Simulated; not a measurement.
# NaCl (001) on SrNbO3(001): work function and capacitance, part 2 of 7

How does NaCl (001) on SrNbO3(001) act as a gate dielectric or work-function layer?

Plane-wave DFT, PBE-D3(BJ), built-in PAW (the session's first sound run).

So far, work function, upper face (eV): step 2 (the bare metal) 2.03.

## (3) Film on the metal, relaxed, 17 atoms, units 1

System of this step: 1 unit of NaCl (001) on SrNbO3(001). The cell holds 17 atoms: 3 Sr, 9 O, 3 Nb, 1 Na and 1 Cl. Cell: a = 3.988 Å, b = 3.988 Å, c = 31.579 Å, α = 90.0°, β = 90.0°, γ = 90.0°. Regions: metal, 15 atoms (3 Sr, 9 O and 3 Nb); film, 2 atoms (1 Na and 1 Cl). Vacuum lies along c.

The structure is relaxed first, because levels and dipoles at a surface follow the positions of the outer atoms.

The input, input.yaml:

```yaml
crystal:
  lattice:
    - [3.98808225, 0.0, 0.0]
    - [0.0, 3.98808225, 0.0]
    - [0.0, 0.0, 31.5792950595]
  atoms:
    - { symbol: Sr, position: [0.0, 0.0, 0.2849968621] }
    - { symbol: O, position: [0.5, 0.5, 0.2849968621] }
    - { symbol: Nb, position: [0.5, 0.5, 0.3490533589] }
    - { symbol: O, position: [0.0, 0.5, 0.3490533589] }
    - { symbol: O, position: [0.5, 0.0, 0.3490533589] }
    - { symbol: Sr, position: [0.0, 0.0, 0.4131098557] }
    - { symbol: O, position: [0.5, 0.5, 0.4131098557] }
    - { symbol: Nb, position: [0.5, 0.5, 0.4771663524] }
    - { symbol: O, position: [0.0, 0.5, 0.4771663524] }
    - { symbol: O, position: [0.5, 0.0, 0.4771663524] }
    - { symbol: Sr, position: [0.0, 0.0, 0.5412228492] }
    - { symbol: O, position: [0.5, 0.5, 0.5412228492] }
    - { symbol: Nb, position: [0.5, 0.5, 0.605279346] }
    - { symbol: O, position: [0.0, 0.5, 0.605279346] }
    - { symbol: O, position: [0.5, 0.0, 0.605279346] }
    - { symbol: Na, position: [0.5, 0.5, 0.7150031379] }
    - { symbol: Cl, position: [0.0, 0.0, 0.7150031379] }
kpoints:
  mp_grid: { grid: [8, 8, 1] }
hamiltonian:
  xc: pbe
  dispersion: d3bj
scf:
  occupations: { method: fermi_dirac, width: 0.1 }
  convergence: { dr2_threshold: 1.0e-09 }
efield:
  axis: 3
  dipole_correction: true
  ramp_position: 0.97
  ramp_width: 0.06
relax:
  f_tol: 0.005
  max_steps: 90
  constraints: [{ sites: [0, 1, 2, 3, 4, 5, 6] }]
output:
  write_potential: true
  write_density: true
  volumetric_format: npy
```

Run with:

```bash
$ dft run input.yaml --threads 4 --pin off --max-ram 8192MiB --backend cpu --events-out ev --progress --plain --runs-dir out
```

Numbers of over 12 decimals in the logs are rounded to 6 here.

Output:

```text
[...]
Crystal: 17 atoms, lattice volume = 502.262 Å³
Basis set: ecut = 420 eV, 9825 PW (Γ), exchange–correlation on 54×54×432 points (8 copies of the dense FFT grid, shifted against one another)
Bands: 87, of which v1, the nominal top of the filled ones, is band 70 counted from 1 (69 counted from 0)
Symmetry: 8 space group operations
[...]
k-points: 15 of 64
[...]
SCF iter   1: F=—  HF=-31987.015222 eV  |F-HF|=—  |Δ(HF+E_count)|=         —  Δρ=4.69e-3  dr2=2.02e0  ethr=1.77e-3  p=-0.150 e·Å  D=-5.41e-2 V/Å  ΔV_dip=1.71 eV  dr2_dipole=9.37e-1  V_vac-E_F(+/−)=3.79/2.08 eV  ⟨swp⟩=13.1  Hψ=7858  notcnv=0  defer=3
[...]
SCF iter  15: F=-31986.912511 eV  HF=-31986.912511 eV  |F-HF|=9.09e-11  |Δ(HF+E_count)|=  4.00e-11  Δρ=1.69e-7  dr2=2.85e-10  ethr=1.00e-12  p=-0.025 e·Å  D=-9.18e-3 V/Å  ΔV_dip=0.29 eV  dr2_dipole=8.41e-11  V_vac-E_F(+/−)=2.62/2.33 eV  ⟨swp⟩=8.6  Hψ=7734  notcnv=0
[...]
SCF 1 converged in 15 iterations: F = -31986.912511 eV  dr2 = 2.85e-10
[...]
relax step   1: F+E_penalty+E_count = -31986.91251059 eV  Δ(F+E_penalty+E_count) = +0.000e0 eV  max|allowed force component| = 1.844e0 eV/Å  Δτ_max = 0.0000 Å  (15 SCF iters, accepted)
[...]
SCF iter   1: F=—  HF=-31987.041682 eV  |F-HF|=—  |Δ(HF+E_count)|=         —  Δρ=3.78e-3  dr2=1.04e-1  ethr=6.07e-5  p=-0.025 e·Å  D=-9.18e-3 V/Å  ΔV_dip=0.29 eV  dr2_dipole=1.01e-3  V_vac-E_F(+/−)=2.62/2.33 eV  ⟨swp⟩=2.7  Hψ=5526  notcnv=0  defer=19
[...]
eigensolver tolerance schedule calibrated: the retry pair's looser diagonalisation under-reported the residual by θ = 0.19 (0.11/decade); ethr = c·dr2/N_el runs at the constant in force after the calibration composes with the one it found (an armed cap, an earlier calibration), c = 8.4e-2
[...]
SCF iter   2: F=—  HF=-31987.029593 eV  |F-HF|=—  |Δ(HF+E_count)|=   1.21e-2  Δρ=1.73e-3  dr2=2.45e-2  ethr=6.07e-5  p=0.019 e·Å  D=6.68e-3 V/Å  ΔV_dip=-0.21 eV  dr2_dipole=3.78e-3  V_vac-E_F(+/−)=2.12/2.33 eV  ⟨swp⟩=3.7  Hψ=2791  notcnv=0  defer=21
[...]
SCF iter  12: F=-31987.027429 eV  HF=-31987.027429 eV  |F-HF|=7.35e-10  |Δ(HF+E_count)|=  2.91e-10  Δρ=1.94e-7  dr2=4.62e-10  ethr=1.00e-12  p=0.011 e·Å  D=4.13e-3 V/Å  ΔV_dip=-0.13 eV  dr2_dipole=1.41e-15  V_vac-E_F(+/−)=2.21/2.34 eV  ⟨swp⟩=8.4  Hψ=7602  notcnv=0
[...]
SCF 2 converged in 12 iterations: F = -31987.027429 eV  dr2 = 4.62e-10
relax step   2: F+E_penalty+E_count = -31987.02742893 eV  Δ(F+E_penalty+E_count) = -1.149e-1 eV  max|allowed force component| = 6.012e-1 eV/Å  Δτ_max = 0.1958 Å  (12 SCF iters, accepted)
SCF iter   1: F=—  HF=-31987.072975 eV  |F-HF|=—  |Δ(HF+E_count)|=         —  Δρ=2.78e-3  dr2=3.15e-1  ethr=1.00e-3  p=0.011 e·Å  D=4.13e-3 V/Å  ΔV_dip=-0.13 eV  dr2_dipole=1.10e-1  V_vac-E_F(+/−)=2.17/2.30 eV  ⟨swp⟩=5.3  Hψ=3113  notcnv=0  defer=16
[...]
SCF iter  11: F=-31987.061075 eV  HF=-31987.061075 eV  |F-HF|=4.07e-10  |Δ(HF+E_count)|=  3.71e-10  Δρ=1.30e-7  dr2=9.34e-11  ethr=1.00e-12  p=0.019 e·Å  D=6.87e-3 V/Å  ΔV_dip=-0.22 eV  dr2_dipole=4.17e-13  V_vac-E_F(+/−)=2.13/2.34 eV  ⟨swp⟩=9.2  Hψ=8457  notcnv=0
[...]
SCF 3 converged in 11 iterations: F = -31987.061075 eV  dr2 = 9.34e-11
relax step   3: F+E_penalty+E_count = -31987.06107453 eV  Δ(F+E_penalty+E_count) = -3.365e-2 eV  max|allowed force component| = 6.360e-2 eV/Å  Δτ_max = 0.1917 Å  (11 SCF iters, accepted)
[...]
relax step   4: F+E_penalty+E_count = -31987.06672547 eV  Δ(F+E_penalty+E_count) = -5.651e-3 eV  max|allowed force component| = 5.649e-2 eV/Å  Δτ_max = 0.1607 Å  (10 SCF iters, accepted)
[...]
relax step   5: F+E_penalty+E_count = -31987.06775833 eV  Δ(F+E_penalty+E_count) = -1.033e-3 eV  max|allowed force component| = 2.778e-2 eV/Å  Δτ_max = 0.0866 Å  (10 SCF iters, accepted)
[...]
relax step   6: F+E_penalty+E_count = -31987.06783628 eV  Δ(F+E_penalty+E_count) = -7.795e-5 eV  max|allowed force component| = 9.240e-3 eV/Å  Δτ_max = 0.0250 Å  (9 SCF iters, accepted)
SCF iter   1: F=—  HF=-31987.064547 eV  |F-HF|=—  |Δ(HF+E_count)|=         —  Δρ=3.79e-5  dr2=3.97e-5  ethr=1.05e-7  p=0.013 e·Å  D=4.53e-3 V/Å  ΔV_dip=-0.14 eV  dr2_dipole=1.01e-5  V_vac-E_F(+/−)=2.20/2.34 eV  ⟨swp⟩=2.5  Hψ=2340  notcnv=0  defer=13
[...]
SCF iter   6: F=-31987.067841 eV  HF=-31987.067841 eV  |F-HF|=8.95e-10  |Δ(HF+E_count)|=   3.97e-9  Δρ=2.83e-7  dr2=8.28e-10  ethr=1.00e-12  p=0.013 e·Å  D=4.53e-3 V/Å  ΔV_dip=-0.14 eV  dr2_dipole=1.83e-10  V_vac-E_F(+/−)=2.20/2.34 eV  ⟨swp⟩=9.1  Hψ=8774  notcnv=0
[...]
SCF 7 converged in 6 iterations: F = -31987.067841 eV  dr2 = 8.28e-10
relax step   7: F+E_penalty+E_count = -31987.06784052 eV  Δ(F+E_penalty+E_count) = -4.240e-6 eV  max|allowed force component| = 3.778e-3 eV/Å  Δτ_max = 0.0027 Å  (6 SCF iters, accepted)
NSCF: frozen V_eff on 15 k-points
[...]
SCF converged after 6 iterations
Free energy (F): -31987.067841 eV
[...]
Internal energy: -31986.908013 eV  (E = F + TS)
E sigma→0 (E₀):  -31986.987927 eV
Entropy (-TS):   -0.159828 eV (-9.402 meV/atom)
Fermi energy:    4.694132 eV
Dipole field:    D = 0.004515 V/Å  (p = 0.012531 e·Å, saw-weighted, corrected)
Work function:   Φ+ = 2.2021 eV   Φ− = 2.3444 eV
[...]
--- Forces (eV/Å), atoms counted from 1 ---
  atom   1  Sr     0.00000000     0.00000000     0.53122783
  atom   2  O      0.00000000     0.00000000    -0.23588338
  atom   3  Nb    -0.00000000     0.00000000    -0.86493204
  atom   4  O      0.00000000     0.00000000     0.14502056
  atom   5  O      0.00000000     0.00000000     0.14502056
  atom   6  Sr    -0.00000000     0.00000000     0.24117582
  atom   7  O     -0.00000000     0.00000000     0.03892596
  atom   8  Nb     0.00000000     0.00000000    -0.00377758
  atom   9  O     -0.00000000     0.00000000     0.00142897
  atom  10  O      0.00000000     0.00000000     0.00142897
  atom  11  Sr     0.00000000     0.00000000    -0.00090532
  atom  12  O      0.00000000     0.00000000     0.00202591
  atom  13  Nb    -0.00000000     0.00000000    -0.00302251
  atom  14  O      0.00000000     0.00000000     0.00128291
  atom  15  O     -0.00000000     0.00000000     0.00128291
  atom  16  Na    -0.00000000     0.00000000    -0.00011932
  atom  17  Cl    -0.00000000     0.00000000    -0.00015353
  max |Σ_I F_I| component: 2.67e-5 eV/Å
--- Band table (eV; the first three rows and the last of 15) ---
  k-point 0: bands = [... 66 lower, 0.8837, 0.8837, 3.4191, 3.6779, 3.7104, 3.7104, 3.9214, 4.4694, ... 13 higher]
  k-point 1: bands = [... 66 lower, 0.7208, 0.7461, 3.7283, 3.8520, 4.0493, 4.0934, 4.3394, 4.5908, ... 13 higher]
  k-point 2: bands = [... 66 lower, 0.5312, 0.8098, 3.8133, 4.7067, 4.7760, 4.8468, 5.0034, 5.0207, ... 13 higher]
  k-point 14: bands = [... 66 lower, 1.0745, 1.5714, 5.9351, 6.2847, 6.2847, 6.4999, 6.4999, 6.8322, ... 13 higher]
--- Relaxed structure (7 steps of the walk, 7 accepted, 0 SCFs on fresh bases) ---
  F+E_penalty+E_count = -31987.06784052 eV   max|allowed force component| = 3.778e-3 eV/Å
  atoms:
    - { symbol: Sr, position: [0.0, 0.0, 0.2849968621] }
    - { symbol: O, position: [0.5, 0.5, 0.2849968621] }
    - { symbol: Nb, position: [0.5, 0.5, 0.3490533589] }
    - { symbol: O, position: [0.0, 0.5, 0.3490533589] }
    - { symbol: O, position: [0.5, 0.0, 0.3490533589] }
    - { symbol: Sr, position: [0.0, 0.0, 0.4131098557] }
    - { symbol: O, position: [0.5, 0.5, 0.4131098557] }
    - { symbol: Nb, position: [0.5, 0.5, 0.477454] }
    - { symbol: O, position: [0, 0.5, 0.477228] }
    - { symbol: O, position: [0.5, 0.0, 0.477228] }
    - { symbol: Sr, position: [0, 0.0, 0.545683] }
    - { symbol: O, position: [0.5, 0.5, 0.541747] }
    - { symbol: Nb, position: [0.5, 0.5, 0.603253] }
    - { symbol: O, position: [0, 0.5, 0.604703] }
    - { symbol: O, position: [0.5, 0.0, 0.604703] }
    - { symbol: Na, position: [0.5, 0.5, 0.732102] }
    - { symbol: Cl, position: [0, 0.0, 0.730386] }
```

Run time: 6.6 min. Hardware: 4 threads of AMD EPYC (Zen 3), shared host; peak memory 1.5 GiB.

The steps of the relaxation:

```csv
step,energy less that of the first step (eV),largest force component (eV/Å)
1,0.0000,1.8440
2,-0.1149,0.6012
3,-0.1486,0.0636
4,-0.1542,0.0565
5,-0.1552,0.0278
6,-0.1553,0.0092
7,-0.1553,0.0038
```

The run keeps the 8 symmetry operations that it works with, so distortions that break them were not tested.

The atoms that moved most (Å):

```csv
atom,dx,dy,dz,length
Na16,0.000,0.000,0.540,0.540
Cl17,0.000,0.000,0.486,0.486
Sr11,0.000,0.000,0.141,0.141
Nb13,0.000,0.000,-0.064,0.064
O15,0.000,0.000,-0.018,0.018
O14,0.000,0.000,-0.018,0.018
O12,0.000,0.000,0.017,0.017
Nb8,0.000,0.000,0.009,0.009
```

Numbers from this step:

```yaml
energy_at_zero_smearing: -31986.9879 eV
work_function_upper_face: 2.202 eV
work_function_lower_face: 2.344 eV
dipole_along_the_normal: 0.01253 e·Å
step_between_the_vacuum_levels: -0.1423 eV
```

Running mean over 4.046 and then 2.82 Å of the planar mean; the ramp of the sawtooth is left out. Table of electron's electrostatic potential energy less the Fermi level by z:

```csv
z (Å),electron's electrostatic potential energy less the Fermi level (eV)
3.5,2.29
4.0,2.24
4.5,2.16
5.0,2.00
5.5,1.62
6.0,0.847
6.5,-0.205
7.0,-1.36
7.5,-2.71
8.0,-4.33
8.5,-5.94
9.0,-7.22
9.5,-8.32
10.0,-9.27
10.5,-9.93
11.0,-10.2
11.5,-10.2
12.0,-10.3
12.5,-10.2
13.0,-10.2
13.5,-10.1
14.0,-10.0
14.5,-9.95
15.0,-9.94
15.5,-9.97
16.0,-10.0
16.5,-10.1
17.0,-10.1
17.5,-9.92
18.0,-9.38
18.5,-8.42
19.0,-7.30
19.5,-6.13
20.0,-4.89
20.5,-3.74
21.0,-2.94
21.5,-2.45
22.0,-2.09
22.5,-1.84
23.0,-1.70
23.5,-1.56
24.0,-1.18
24.5,-0.592
25.0,0.0769
25.5,0.757
26.0,1.40
26.5,1.89
27.0,2.12
27.5,2.18
28.0,2.20
```

The relaxation took 7 steps and lowered the energy by 0.16 eV; the largest force on the free atoms ends at 0.0038 eV/Å.

The work function is now 2.20 eV, +0.17 eV from the bare metal.

## (4) Single point, 17 atoms, units 1, field 0.1 V/Å

A sawtooth potential applies the field, turning back in the middle of the vacuum. With the dipole correction the typed value is the field outside the slab. The induced dipole is small, so the SCF threshold is tight.

The input, input.yaml:

```yaml
crystal:
  lattice:
    - [3.98808225, 0.0, 0.0]
    - [0.0, 3.98808225, 0.0]
    - [0.0, 0.0, 31.5792950595]
  atoms:
    - { symbol: Sr, position: [0.0, 0.0, 0.2849968621] }
    - { symbol: O, position: [0.5, 0.5, 0.2849968621] }
    - { symbol: Nb, position: [0.5, 0.5, 0.3490533589] }
    - { symbol: O, position: [0.0, 0.5, 0.3490533589] }
    - { symbol: O, position: [0.5, 0.0, 0.3490533589] }
    - { symbol: Sr, position: [0.0, 0.0, 0.4131098557] }
    - { symbol: O, position: [0.5, 0.5, 0.4131098557] }
    - { symbol: Nb, position: [0.5, 0.5, 0.4774542524] }
    - { symbol: O, position: [0.0, 0.5, 0.4772276921] }
    - { symbol: O, position: [0.5, 0.0, 0.4772276921] }
    - { symbol: Sr, position: [0.0, 0.0, 0.5456828603] }
    - { symbol: O, position: [0.5, 0.5, 0.5417472521] }
    - { symbol: Nb, position: [0.5, 0.5, 0.6032532602] }
    - { symbol: O, position: [0.0, 0.5, 0.6047030923] }
    - { symbol: O, position: [0.5, 0.0, 0.6047030923] }
    - { symbol: Na, position: [0.5, 0.5, 0.7321022409] }
    - { symbol: Cl, position: [0.0, 0.0, 0.7303864653] }
kpoints:
  mp_grid: { grid: [8, 8, 1] }
hamiltonian:
  xc: pbe
  dispersion: d3bj
scf:
  occupations: { method: fermi_dirac, width: 0.1 }
  convergence: { dr2_threshold: 1.0e-10 }
efield:
  axis: 3
  dipole_correction: true
  ramp_position: 0.97
  ramp_width: 0.06
  amplitude: 0.1
output:
  write_potential: true
  write_density: true
  volumetric_format: npy
```

Output:

```text
[...]
Crystal: 17 atoms, lattice volume = 502.262 Å³
Basis set: ecut = 420 eV, 9825 PW (Γ)
Bands: 87, of which v1, the nominal top of the filled ones, is band 70 counted from 1 (69 counted from 0)
Symmetry: 8 space group operations
[...]
k-points: 15 of 64
[...]
SCF iter   1: F=—  HF=-32010.085239 eV  |F-HF|=—  |Δ(HF+E_count)|=         —  Δρ=1.18e-1  dr2=8.83e1  ethr=3.10e-3  p=0.152 e·Å  D=5.48e-2 V/Å  ΔV_dip=-1.73 eV  dr2_dipole=1.27e0  V_vac-E_F(+/−)=5.53/4.36 eV  ⟨swp⟩=12.5  Hψ=7555  notcnv=0
[...]
SCF iter  21: F=-31987.074920 eV  HF=-31987.074920 eV  |F-HF|=1.60e-10  |Δ(HF+E_count)|=  3.64e-12  Δρ=4.30e-8  dr2=2.29e-11  ethr=1.00e-12  p=0.175 e·Å  D=6.31e-2 V/Å  ΔV_dip=-1.99 eV  dr2_dipole=3.97e-14  V_vac-E_F(+/−)=2.86/1.95 eV  ⟨swp⟩=20.2  Hψ=6007  notcnv=0
[...]
SCF 1 converged in 21 iterations: F = -31987.074920 eV  dr2 = 2.29e-11
[...]
SCF converged after 21 iterations
Free energy (F): -31987.074920 eV
[...]
Internal energy: -31986.917056 eV  (E = F + TS)
E sigma→0 (E₀):  -31986.995988 eV
Entropy (-TS):   -0.157863 eV (-9.286 meV/atom)
Fermi energy:    4.616106 eV
Dipole field:    D = 0.063062 V/Å  (p = 0.175040 e·Å, saw-weighted, corrected)
Work function:   not extracted (applied field tilts the vacuum); planar V_es + V_field profile in the machine report
[...]
--- Band table (eV; the first three rows and the last of 15) ---
  k-point 0: bands = [... 66 lower, 0.8070, 0.8070, 3.3416, 3.5997, 3.6326, 3.6326, 3.8430, 4.3726, ... 13 higher]
  k-point 1: bands = [... 66 lower, 0.6440, 0.6770, 3.6504, 3.7746, 3.9719, 4.0152, 4.2611, 4.4971, ... 13 higher]
  k-point 2: bands = [... 66 lower, 0.4575, 0.7404, 3.7354, 4.6296, 4.6987, 4.7685, 4.9139, 4.9425, ... 13 higher]
  k-point 14: bands = [... 66 lower, 0.9960, 1.4951, 5.8835, 6.2076, 6.2076, 6.4251, 6.4251, 6.7597, ... 13 higher]
```

Run time: 2.2 min. Hardware: 4 threads; peak memory 1.6 GiB; 7.4 min of CPU time.

In the SCF lines HF is the Harris–Foulkes energy and dr2 the Hartree energy of the density residual, in eV; the loop may stop once dr2 is under the threshold and the program's other checks hold. Hψ counts applications of the Hamiltonian.

Numbers from this step:

| Property | Result |
| --- | --- |
| energy at zero smearing | -31986.9960 eV |
| dipole along the normal | 0.1750 e·Å |

The dipole is 0.175 e·Å.

## (5) Atoms held, 17 atoms, units 1, field -0.1 V/Å

Changes to input.yaml since step 4:

```diff
@@ -36,3 +36,3 @@
   ramp_width: 0.06
-  amplitude: 0.1
+  amplitude: -0.1
 output:
```

Output:

```text
[...]
Crystal: 17 atoms, lattice volume = 502.262 Å³
Basis set: ecut = 420 eV, 9825 PW (Γ)
Bands: 87, of which v1, the nominal top of the filled ones, is band 70 counted from 1 (69 counted from 0)
Symmetry: 8 space group operations
[...]
k-points: 15 of 64
[...]
SCF iter   1: F=—  HF=-32010.116356 eV  |F-HF|=—  |Δ(HF+E_count)|=         —  Δρ=1.18e-1  dr2=8.85e1  ethr=3.10e-3  p=-0.152 e·Å  D=-5.48e-2 V/Å  ΔV_dip=1.73 eV  dr2_dipole=1.53e0  V_vac-E_F(+/−)=4.38/5.57 eV  ⟨swp⟩=12.5  Hψ=7531  notcnv=0
[...]
SCF iter  21: F=-31987.072467 eV  HF=-31987.072467 eV  |F-HF|=2.33e-10  |Δ(HF+E_count)|=  1.06e-10  Δρ=3.84e-8  dr2=1.36e-11  ethr=1.00e-12  p=-0.152 e·Å  D=-5.49e-2 V/Å  ΔV_dip=1.73 eV  dr2_dipole=3.35e-14  V_vac-E_F(+/−)=1.53/2.71 eV  ⟨swp⟩=20.3  Hψ=5440  notcnv=0
SCF 1 converged in 21 iterations: F = -31987.072467 eV  dr2 = 1.36e-11
[...]
SCF converged after 21 iterations
Free energy (F): -31987.072467 eV
[...]
Internal energy: -31986.910895 eV  (E = F + TS)
E sigma→0 (E₀):  -31986.991681 eV
Entropy (-TS):   -0.161572 eV (-9.504 meV/atom)
Fermi energy:    4.756511 eV
Dipole field:    D = -0.054888 V/Å  (p = -0.152353 e·Å, saw-weighted, corrected)
Work function:   not extracted (applied field tilts the vacuum); planar V_es + V_field profile in the machine report
[...]
--- Band table (eV; the first three rows and the last of 15) ---
  k-point 0: bands = [... 66 lower, 0.9459, 0.9459, 3.4810, 3.7406, 3.7727, 3.7727, 3.9846, 4.5512, ... 13 higher]
  k-point 1: bands = [... 66 lower, 0.7830, 0.7978, 3.7907, 3.9137, 4.1114, 4.1561, 4.4026, 4.6691, ... 13 higher]
  k-point 2: bands = [... 66 lower, 0.5890, 0.8617, 3.8759, 4.7683, 4.8374, 4.9095, 5.0784, 5.0834, ... 13 higher]
  k-point 14: bands = [... 66 lower, 1.1369, 1.6333, 5.9795, 6.3460, 6.3460, 6.5587, 6.5587, 6.8886, ... 13 higher]
```

Elapsed: 2.5 min, on 4 threads; peak memory 1.6 GiB; 7.6 min of CPU time.

This step gave:

```yaml
energy_at_zero_smearing: -31986.9917 eV
dipole_along_the_normal: -0.1524 e·Å
```

The dipole is -0.152 e·Å.

(Part 2 of 7 ends here.)

[Logs are printed without paths, hosts, clocks, repeated set-up lines and the standing remarks that a program may print on its own settings, such as how far it seeks lower states.]

[Hosts, paths, dates, database ids (printed as entryN), source tags and the programs' standing remarks are cut or masked in the printed files.]

[Maps of the electrostatic potential energy from the program leave out the sawtooth potential of an applied field or a dipole correction, so their vacuum need not be flat; planar profiles and work functions include it.]
